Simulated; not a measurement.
# (KBr)1(NaI)2 [001] superlattice, started as rocksalt type: phonon inputs changed

Wanted: the effect of changed and faulty phonon settings on (KBr)1(NaI)2 [001] superlattice, started as rocksalt type.

Calculated with an electronic-structure code; DFT PBEsol, scalar-relativistic, plane waves, PAW.

The structure was built from a prototype and need not be the compound's stable phase.

## 1. The starting structure

The structure is tetragonal, space group I4/mmm (No. 139). Conventional cell: a = 4.558 Å, b = 4.558 Å, c = 19.449 Å, α = 90.00°, β = 90.00°, γ = 90.00°. Br has 2 Na at 3.12 Å and 4 K at 3.22 Å nearest. Nearest to I lie 5 Na at 3.23 to 3.24 Å and 1 K at 3.36 Å. Nearest to K lie 4 Br at 3.22 Å and 2 I at 3.36 Å. Na has 1 Br at 3.12 Å and 5 I at 3.23 to 3.24 Å nearest. Farther neighbours and most contacts between anions are not listed.

## 2. Modes at Γ

The cell comes from relaxations at this level that are not shown. The zone centre is the only wavevector solved here; it holds the modes that light can see, as far as symmetry allows. The response to a homogeneous field gives the Born charges and the dielectric tensor, and its change with displacement the Raman tensors.

Input file input.yaml:

```yaml
crystal:
  lattice:
    - [3.2229149417, 3.2229149417, 0.0]
    - [-3.2229149417, 3.2229149417, 0.0]
    - [3.2229149417, 0.0, 9.7243642449]
  atoms:
    - { symbol: Br, position: [0.5, 0.5, 0.0] }
    - { symbol: I, position: [0.8269829231, 0.1730170769, 0.3460341539] }
    - { symbol: I, position: [0.1730170769, 0.8269829231, 0.6539658461] }
    - { symbol: K, position: [0.0, 0.0, 0.0] }
    - { symbol: Na, position: [0.3393648012, 0.6606351988, 0.3212703976] }
    - { symbol: Na, position: [0.6606351988, 0.3393648012, 0.6787296024] }
kpoints:
  mp_grid: { grid: [4, 4, 4] }
hamiltonian:
  xc: pbesol
scf:
  occupations: { method: fixed }
output:
  eigenvalues: true
phonons:
  method: dfpt
  dielectric: true
  rigid_motions: translations
  raman: true
```

The run is started by

```
dft run input.yaml --threads 4 --pin off --max-ram 14336MiB --backend cpu --events-out ev --progress --plain --runs-dir out
```

Numbers of over 12 decimals in the logs are rounded to 6 here.

The program printed:

```text
Warning: crystal.symmetry: narrowed to the stabiliser of the run's FFT grids — unitary ops 16 → 4. A phonons.method: dfpt run fills in the rows of the dynamical matrix that it does not solve by its symmetry operations, which is exact only for operations that map its FFT grids onto themselves: filled in by any other, the frequencies could depend on the order in which like atoms are typed, or, by more than the grids' own error, on where the crystal sits among the grids' points. Excluded: 12 operations. The run can therefore solve more perturbations, solve them on more k-points, or both, and cost more. [rest of the remark cut]
Engine: dft, aarch64-unknown-linux-gnu
Pseudopotentials: kind: paw
Pseudopotential: Br, paw, valence charge 7, recommended cutoff 420 eV (normal), Br.paw
Pseudopotential: I, paw, valence charge 17, recommended cutoff 420 eV (normal), I.paw
Pseudopotential: K, paw, valence charge 9, recommended cutoff 420 eV (normal), K.paw
Pseudopotential: Na, paw, valence charge 9, recommended cutoff 420 eV (normal), Na.paw
Functional definition: PBEsol
  exchange = pbesol_x
  correlation = pbesol_c
Crystal: 6 atoms, lattice volume = 202.017 Å³
Basis set: ecut = 420 eV, 3985 PW (Γ), exchange–correlation on 64×64×144 points (8 copies of the dense FFT grid, shifted against one another)
Bands: 41, of which v1, the nominal top of the filled ones, is band 34 counted from 1 (33 counted from 0)
Symmetry: 16 space group operations
k-points: 36 of 64 (irreducible under 1 space group operation, time reversal used)
Non-local potential: Br, projectors of the file, l = 0: 2, l = 1: 2, l = 2: 2
Non-local potential: I, projectors of the file, l = 0: 2, l = 1: 2, l = 2: 2, l = 3: 2
Non-local potential: K, projectors of the file, l = 0: 3, l = 1: 2, l = 2: 2
Non-local potential: Na, projectors of the file, l = 0: 3, l = 1: 2, l = 2: 1
PAW form: soft (Blöchl's): semilocal exchange-correlation on the pseudo side does not see the compensation charge
PAW frozen core: Br, regenerated for the run's functional, and the local potential with it (the file was generated under x = pbe(κ = 0.804, μ = 0.219515), c = pbe(β = 0.066725))
PAW frozen core: I, regenerated for the run's functional, and the local potential with it (the file was generated under x = pbe(κ = 0.804, μ = 0.219515), c = pbe(β = 0.066725))
PAW frozen core: K, regenerated for the run's functional, and the local potential with it (the file was generated under x = pbe(κ = 0.804, μ = 0.219515), c = pbe(β = 0.066725))
PAW frozen core: Na, regenerated for the run's functional, and the local potential with it (the file was generated under x = pbe(κ = 0.804, μ = 0.219515), c = pbe(β = 0.066725))
PAW one-centre angular grid: Br, 110 points (default); XC on 64 Gauss nodes
PAW one-centre angular grid: I, 590 points (default); XC on 64 Gauss nodes
PAW one-centre angular grid: K, 110 points (default); XC on 64 Gauss nodes
PAW one-centre angular grid: Na, 110 points (default); XC on 64 Gauss nodes
Initial density: superposition of atomic densities (neutral atoms: chi_scale 0, normalization atom), corrected by the library's trained network
Initial wavefunctions: pseudopotential atomic-orbital guess
Functional: x = pbesol(κ = 0.804, μ = 0.123457), c = pbesol(β = 0.046)
SCF iter   1: F=—  HF=-22077.281688 eV  |F-HF|=—  |Δ(HF+E_count)|=         —  Δρ=2.13e-3  dr2=7.92e-3  ethr=1.77e-3  ⟨swp⟩=5.8  Hψ=5252  notcnv=0  defer=157
preconditioner: auto → Resta (q_TF=auto, 2.276 Å⁻¹)  ε∞=2.5  [insulator: Δε(μ)=3.608 eV  Ē_g=11.602 eV  n_scr=42 (ndim 8)  ℏωp=14.3 eV  f_vac=0.065  ε∞_Penn≈2.5]
SCF iter   2: F=—  HF=-22077.276621 eV  |F-HF|=—  |Δ(HF+E_count)|=   5.07e-3  Δρ=1.04e-3  dr2=2.26e-3  ethr=1.17e-5  ⟨swp⟩=3.3  Hψ=3076  notcnv=0  defer=180
SCF iter   3: F=—  HF=-22077.276520 eV  |F-HF|=—  |Δ(HF+E_count)|=   1.01e-4  Δρ=2.82e-4  dr2=1.87e-4  ethr=3.33e-6  ⟨swp⟩=2.0  Hψ=2634  notcnv=0  defer=180
SCF iter   4: F=—  HF=-22077.276486 eV  |F-HF|=—  |Δ(HF+E_count)|=   3.36e-5  Δρ=1.10e-4  dr2=2.74e-5  ethr=2.75e-7  ⟨swp⟩=2.0  Hψ=2562  notcnv=0  defer=180
SCF iter   5: F=—  HF=-22077.276507 eV  |F-HF|=—  |Δ(HF+E_count)|=   2.03e-5  Δρ=2.44e-5  dr2=1.82e-6  ethr=4.02e-8  ⟨swp⟩=2.0  Hψ=2562  notcnv=0  defer=174
SCF iter   6: F=—  HF=-22077.276612 eV  |F-HF|=—  |Δ(HF+E_count)|=   1.06e-4  Δρ=7.57e-6  dr2=1.82e-7  ethr=2.68e-9  ⟨swp⟩=2.0  Hψ=2562  notcnv=0  defer=173
SCF iter   7: F=—  HF=-22077.276613 eV  |F-HF|=—  |Δ(HF+E_count)|=   1.10e-7  Δρ=1.87e-6  dr2=9.30e-9  ethr=2.67e-10  ⟨swp⟩=2.0  Hψ=2562  notcnv=0  defer=173
SCF iter   8: F=—  HF=-22077.276613 eV  |F-HF|=—  |Δ(HF+E_count)|=   1.14e-8  Δρ=4.62e-7  dr2=5.94e-10  ethr=1.37e-11  ⟨swp⟩=2.0  Hψ=2418  notcnv=0  defer=173
SCF iter   9: F=-22077.276613 eV  HF=-22077.276613 eV  |F-HF|=0.00e0  |Δ(HF+E_count)|=  7.86e-10  Δρ=1.12e-7  dr2=3.74e-11  ethr=1.00e-12  ⟨swp⟩=18.8  Hψ=11409  notcnv=0
SCF 1 converged in 9 iterations: F = -22077.276613 eV  dr2 = 3.74e-11
  greatest PAW one-centre occupation: 0.999 electrons in one spin orbital (limit 2), on the Na atom at site 5 (counted from 0), in its partial waves of l = 0
NSCF: frozen V_eff on 3 k-points
DFPT response loops at Γ: preconditioner auto → Resta (q_TF=auto, 2.276 Å⁻¹)  ε∞=4.1 (no band partly filled); β = 1.00, the filter's whole step (`scf.mixing.beta` (0.50) is not read by the response loops at its default; to damp them type it under 1.00, their step now; it binds the ground state too); Broyden in place of MSR1
── the response to a field inside a basis, on 8×8×4 k-points: an SCF that follows is theirs, and a resumed run solves both again ──
Bands: 35, of which v1, the nominal top of the filled ones, is band 34 counted from 1 (33 counted from 0)
k-points: 72 of 256 (irreducible under 4 space group operations)
Initial density: handed on by an earlier stage of this run
Initial wavefunctions: pseudopotential atomic-orbital guess (no wavefunctions were taken with the density)
Eigensolver: Dense (72 Hₖ)
SCF iter   1: F=—  HF=-22077.222239 eV  |F-HF|=—  |Δ(HF+E_count)|=         —  Δρ=1.77e-4  dr2=2.81e-5  ethr=1.00e-1
preconditioner: auto → Resta (q_TF=auto, 2.276 Å⁻¹)  ε∞=2.9  [insulator: Δε(μ)=3.847 eV  Ē_g=10.302 eV  n_scr=42 (ndim 8)  ℏωp=14.3 eV  f_vac=0.059  ε∞_Penn≈2.9]
SCF iter   2: F=—  HF=-22077.222256 eV  |F-HF|=—  |Δ(HF+E_count)|=   1.68e-5  Δρ=9.29e-5  dr2=9.08e-6  ethr=4.13e-8
SCF iter   3: F=—  HF=-22077.222263 eV  |F-HF|=—  |Δ(HF+E_count)|=   7.47e-6  Δρ=8.69e-6  dr2=1.60e-7  ethr=1.34e-8
SCF iter   4: F=—  HF=-22077.222263 eV  |F-HF|=—  |Δ(HF+E_count)|=   1.33e-7  Δρ=2.58e-6  dr2=1.59e-8  ethr=2.36e-10
[...]
E sigma→0 (E₀):  -22077.276613 eV
Fermi energy:    2.639596 eV
--- Per-component energies (eV) ---
  E_band       = -1357.989098
  E_kinetic    = 1008.849474
  E_local      = -8024.886708  (includes V_loc(G=0)·N_el)
  E_nonlocal   = 139.409615
  E_hartree    = 3549.894095
  E_xc         = -727.070760
  E_vxc        = -624.913988  (∫ρ·V_xc dr)
  E_paw        = -12946.410125  (= ΣΔE_a)
  E_vpaw       = -956.235957  (= ΣTr[D̂ρ^β])
  E_aug_tail   = -0.000001  (compensation charges beyond the density's cutoff)
  E_ewald      = -5078.196030
  E_core_change = 1.133827  (= ΣΔE_core)
  E_smearing   = -0.000000  (= −TS)
  E_closure    = -0.000000  (closes the sum)
  Σ components = -22077.276613   (vs F -22077.276613, Δ=0.00e0)
--- Band table (eV; the first three rows and the last of 36) ---
  k-point 0: bands = [... 30 lower, 2.0951, 2.5316, 2.6396, 2.6396, 6.2397, 7.7557, 8.1171, 8.5087, ... 3 higher]
  k-point 1: bands = [... 30 lower, 2.1323, 2.3229, 2.6147, 2.6147, 6.5440, 7.6089, 8.0011, 8.3350, ... 3 higher]
  k-point 2: bands = [... 30 lower, 2.1705, 2.1705, 2.5867, 2.5867, 7.1769, 7.2068, 7.9305, 7.9404, ... 3 higher]
  k-point 35: bands = [... 30 lower, 1.6763, 1.8805, 1.8823, 2.0543, 7.4466, 7.9049, 8.0262, 8.5972, ... 3 higher]
--- Phonons (Γ-DFPT): 12 representative perturbations + reference, on 36 of 64 k-points (Σ response iterations 41) ---
  ASR residual: 1.493e-4 → 0.000e0 eV/Å²; symmetrization residual: 1.483e-5 eV/Å²
  The last average, over the group as it would stand without the narrowing to the FFT grids, took up to 2.937e-6 eV/Å² of the zone centre's force constants
  ASR residual per site (eV/Å²): 1.49e-4 1.01e-5 1.01e-5 7.72e-5 9.22e-5 9.22e-5
  Γ frequencies (cm⁻¹): 0.00 0.00 0.00 33.90 33.90 35.10 35.10 64.01 76.48 103.52 112.15 112.15 113.44 113.44 116.51 126.94 126.94 136.65
  ε∞ (high-frequency dielectric tensor):
        3.184399     0.000000     0.000000
        0.000000     3.184399     0.000000
        0.000000     0.000000     3.141813
  ε⁰ (static dielectric tensor: ions relaxed, cell fixed):
        6.983422    -0.000000    -0.000000
       -0.000000     6.983422    -0.000000
       -0.000000    -0.000000     8.445594
  ε⁰ − ε∞ (ionic part):
        3.799022    -0.000000    -0.000000
       -0.000000     3.799022    -0.000000
       -0.000000    -0.000000     5.303782
  softest optical mode at Γ: 33.90 cm⁻¹; the repairs (sum rule, projections) moved no ω² at Γ by more than (2.21 cm⁻¹)²
  Born effective charges Z* (e; rows j = field, columns β = displacement):
    site 0:
        -1.13229   -0.00000    0.00000
        -0.00000   -1.13229    0.00000
        -0.00000    0.00000   -1.34459
    site 1:
        -1.18832   -0.00000    0.00000
        -0.00000   -1.18832    0.00000
        -0.00000    0.00000   -1.05224
    site 2:
        -1.18832    0.00000   -0.00000
        -0.00000   -1.18832    0.00000
         0.00000    0.00000   -1.05224
    site 3:
         1.09030    0.00000    0.00000
         0.00000    1.09030    0.00000
        -0.00000    0.00000    1.18148
    site 4:
         1.20931   -0.00000    0.00000
         0.00000    1.20931    0.00000
        -0.00000   -0.00000    1.13380
    site 5:
         1.20931    0.00000    0.00000
         0.00000    1.20931    0.00000
         0.00000    0.00000    1.13380
  Z* charge neutrality: 1.049e-2 e pre-enforcement
  solved inside a basis spanned on kpoints, on 8×8×4 k-points: ε∞ is read to err by 1.1e-2, Z* by 2.1e-2 e (field_mesh: kpoints solves on kpoints); Z* is corrected for what the basis lacks
  Raman tensors (in the event stream and the table raman_tensors.tsv): an entry may err by 1.1e-1 Å², one of the second-order susceptibility by 1.7e-19 pm/V (basis, points and sum rule); their sum over the sites missed zero by 2.220e-16 Å² ahead of its enforcement
  optical modes at Γ without the LO–TO term, one row a degenerate level:
      ω (cm⁻¹)  modes    IR ((D/Å)²/amu)  static Raman (Å⁴/amu)  depolarisation
         33.90      2             0.0363                 0.0000               —
         35.10      2             0.0000                 0.4714           0.750
         64.01      1             0.8305                 0.0000               —
         76.48      1             0.0000                 0.9653           0.161
        103.52      1             2.8257                 0.0000               —
        112.15      2             7.4099                 0.0000               —
        113.44      2             0.0000                 0.0714           0.750
        116.51      1             0.0000                 3.0960           0.012
        126.94      2             1.5942                 0.0000               —
        136.65      1             0.6721                 0.0000               —
  optical modes at Γ + LO–TO along q̂ = [1.0000, 0.0000, 0.0000]:
      ω (cm⁻¹)  modes    IR ((D/Å)²/amu)  static Raman (Å⁴/amu)  depolarisation
         33.90      1             0.0181                 0.0000               —
         34.29      1             0.0036                 0.0000               —
         35.10      2             0.0000                 0.4714           0.750
         64.01      1             0.8305                 0.0000               —
         76.48      1             0.0000                 0.9653           0.161
        103.52      1             2.8257                 0.0000               —
        112.15      1             3.7050                 0.0000               —
        113.44      2             0.0000                 0.0714           0.750
        116.51      1             0.0000                 3.0960           0.012
        123.88      1             0.0496                 0.0000               —
        126.94      1             0.7971                 0.0000               —
        136.65      1             0.6721                 0.0000               —
        168.24      1             4.4670                 0.0000               —
  optical modes at Γ + LO–TO along q̂ = [0.0000, 1.0000, 0.0000]:
      ω (cm⁻¹)  modes    IR ((D/Å)²/amu)  static Raman (Å⁴/amu)  depolarisation
         33.90      1             0.0181                 0.0000               —
         34.29      1             0.0036                 0.0000               —
         35.10      2             0.0000                 0.4714           0.750
         64.01      1             0.8305                 0.0000               —
         76.48      1             0.0000                 0.9653           0.161
        103.52      1             2.8257                 0.0000               —
        112.15      1             3.7050                 0.0000               —
        113.44      2             0.0000                 0.0714           0.750
        116.51      1             0.0000                 3.0960           0.012
        123.88      1             0.0496                 0.0000               —
        126.94      1             0.7971                 0.0000               —
        136.65      1             0.6721                 0.0000               —
        168.24      1             4.4670                 0.0000               —
  optical modes at Γ + LO–TO along q̂ = [0.0000, 0.0000, 1.0000]:
      ω (cm⁻¹)  modes    IR ((D/Å)²/amu)  static Raman (Å⁴/amu)  depolarisation
         33.90      2             0.0363                 0.0000               —
         35.10      2             0.0000                 0.4714           0.750
         71.25      1             0.0924                 0.0000               —
         76.48      1             0.0000                 0.9653           0.161
        112.15      2             7.4099                 0.0000               —
        113.44      2             0.0000                 0.0714           0.750
        116.51      1             0.0000                 3.0960           0.012
        126.94      2             1.5942                 0.0000               —
        127.55      1             0.4149                 0.0000               —
        163.36      1             3.8211                 0.0000               —
[key lines of the parts left out:]
SCF converged after 9 iterations
Free energy (F): -22077.276613 eV
```

Wall time 14 min (4 threads of Arm Neoverse V2, shared host); peak memory 3.4 GiB; 56 min of CPU time.

The column dr2 measures how far the density is from self-consistency, as an energy; F and HF (Harris–Foulkes) agree once it is small.

A gap read on the k-mesh alone can miss the band edges.

Numbers from this step:

```
gap on the k-mesh                                       : 3.600 eV
volume per atom                                         : 33.67 Å³
sum-rule residual before enforcement                    : 1.49e-4 eV/Å²
miss of the charge sum rule                             : 0.01049 e
estimated error of the dielectric tensor                : 0.01116
estimated error of the Born charges                     : 0.02118 e
point group                                             : 4/mmm
highest optical mode at the zone centre (no LO-TO term) : 136.7 cm⁻¹
lowest optical zone-centre mode                         : 33.9 cm⁻¹
mean high-frequency dielectric constant                 : 3.170
largest Born charge (third of the trace)                : -1.203 e
mean static dielectric constant                         : 7.471
top of the zone-centre spectrum with the field          : 168.2 cm⁻¹
```

Without the LO-TO term. Patterns of degenerate modes are one choice out of their space. Modes at Γ, with each element's share of the kinetic energy:

```csv
mode,frequency (cm⁻¹),symmetry,Br %,I %,K %,Na %
1,0.0,acoustic,19,61,9,11
2,0.0,acoustic,19,61,9,11
3,0.0,acoustic,19,61,9,11
4,33.9,Eu,46,27,25,2
5,33.9,Eu,46,27,25,2
6,35.1,Eg,0,86,0,14
7,35.1,Eg,0,86,0,14
8,64.0,A2u,79,13,0,8
9,76.5,A1g,0,100,0,0
10,103.5,A2u,1,20,0,79
11,112.2,Eu,1,12,0,87
12,112.2,Eu,1,12,0,87
13,113.4,Eg,0,14,0,86
14,113.4,Eg,0,14,0,86
15,116.5,A1g,0,0,0,100
16,126.9,Eu,34,0,66,0
17,126.9,Eu,34,0,66,0
18,136.7,A2u,1,6,90,3
```

Displacements in mode 5 (33.9 cm⁻¹), the largest set to 1:
```
Br1  0.20  0.95  0.00
I2  -0.09 -0.41  0.00
I3  -0.09 -0.41  0.00
K4   0.21  1.00  0.00
Na5 -0.06 -0.26  0.00
Na6 -0.06 -0.26  0.00
```

Displacements in mode 8 (64.0 cm⁻¹), the largest set to 1:
```
Br1  0.00  0.00  1.00
I2   0.00  0.00 -0.23
I3   0.00  0.00 -0.23
K4   0.00  0.00 -0.09
Na5  0.00  0.00 -0.41
Na6  0.00  0.00 -0.41
```

Before it was imposed, the acoustic sum rule was missed by 1.5e-4 eV/Å² and the charge sum rule by 0.010 e. Small misses are needed for a sound result but don't prove that mesh and cutoff are converged. The lowest optical mode is real, 33.9 cm⁻¹.

The log warns of the k mesh: “the force constants stand on the 4×4×4 k-mesh, whose period is 11.48 times the interband length at k = (0.0000, 0.0000, 0.0000), direct gap 3.600 eV, under 14: take them and everything formed from them as unconverged”.

## 3. Test: finite displacements in the unit cell alone

The change under test: finite displacements in the unit cell alone. Against the base run the input also has no field response, no Raman tensors and a cap on SCF iterations.

input.yaml, as its differences from that of step 2:

```diff
@@ -18,2 +18,3 @@
   occupations: { method: fixed }
+  max_iter: 70
 output:
@@ -21,5 +22,2 @@
 phonons:
-  method: dfpt
-  dielectric: true
-  rigid_motions: translations
-  raman: true
+  method: fd
```

The program printed:

```text
Error: invalid value for `phonons.supercell`: required by the finite-displacement method on a deck with neither qmesh nor qpoints — the diagonal repeat sets the real-space truncation of the force constants; set supercell: [n1, n2, n3], or qmesh: [n1, n2, n3] to solve the wavevectors of that mesh each in its own smallest supercell, or method: dfpt for the supercell-free response
```

The job ended after 0.52 s (4 threads; peak memory 0.03 GiB).

The program refused the input before any cycle.

The program's message: “Error: invalid value for `phonons.supercell`: required by the finite-displacement method on a deck with neither qmesh nor qpoints — the diagonal repeat sets the real-space truncation of the force cons …”

The fault put into the input: finite displacements without a supercell.

(Continued in part 2 of 2.)

[Logs are printed without paths, hosts, clocks, repeated set-up lines and the standing remarks that a program may print on its own settings, such as how far it seeks lower states.]

[Hosts, paths, dates, database ids (printed as entryN), source tags and the programs' standing remarks are cut or masked in the printed files.]
